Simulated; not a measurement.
Computed results, one entry a study.

**The 2H-MoSSe bilayer (2H stacking) between two gates**

The cell holds 6 atoms: 2 Se, 2 Mo and 2 S. Its edges and angles: a = 3.215 Å, b = 3.215 Å, c = 49.257 Å, α = 90.0°, β = 90.0°, γ = 120.0°. Regions: layer 1: 2H-MoSSe, 3 atoms (1 Se, 1 Mo and 1 S); layer 2: 2H-MoSSe, 3 atoms (1 Se, 1 Mo and 1 S). Vacuum lies along c.

```xyz
6
Lattice="3.2145 0.0000 0.0000 -1.6073 2.7838 0.0000 0.0000 0.0000 49.2574" Properties=species:S:1:pos:R:3
Se    0.0000    1.8559   19.9000
Mo    0.0000    0.0000   21.6095
S     0.0000    1.8559   23.1422
Se    0.0000    0.0000   26.1145
Mo    0.0000    1.8559   27.8235
S     0.0000    0.0000   29.3574
```

| Property | Result |
| --- | --- |
| method | plane-wave DFT, PBE-D3(BJ), built-in PAW (and 1 further level or step) |
| program | unnamed code |
| settings of one run | cutoff 420 eV, 54×54×1 k-mesh, Fermi-Dirac occupations, smearing width 0.02585 eV, 2 layers, stack 2H-MoSSe bilayer (2H stacking), gates two, alike, added electrons 0, distance from the layer to a gate 6 Å |
| cost | 11 runs, 40 min in all on 8 threads of Intel Xeon Platinum 8375C at 2.90GHz (Ice Lake), shared host (the runs of this entry) |
| notes | The program’s warnings: xc potential rough in thin density. Spin-orbit coupling is left out, which matters for the bands of elements this heavy. |
| gap with uncharged gates | 0.862 eV |
| gate voltage at 11×10¹³ holes per cm² | -5.65 V |
| gate voltage at 6×10¹³ electrons per cm² | +3.18 V |
| total capacitance near 9×10¹³ holes per cm² | 3.35 µF/cm² |

Putting 11×10¹³ holes per cm² on the layer takes -5.65 V on the gates; how far the Fermi level moves against the bands is taken for single layers without spin and with an even electron count alone. Between the first holes and the first electrons the voltage runs over 2.21 V: the drop across the plates for that charge, plus the way of the Fermi level through the region of the 0.86 eV gap. The zero of the voltage lies where the smearing puts the uncharged Fermi level.

[Logs are printed without paths, hosts, clocks, repeated set-up lines and the standing remarks that a program may print on its own settings, such as how far it seeks lower states.]

[Hosts, paths, dates, database ids (printed as entryN), source tags and the programs' standing remarks are cut or masked in the printed files.]

[Maps of the electrostatic potential energy from the program leave out the sawtooth potential of an applied field or a dipole correction, so their vacuum need not be flat; planar profiles and work functions include it.]
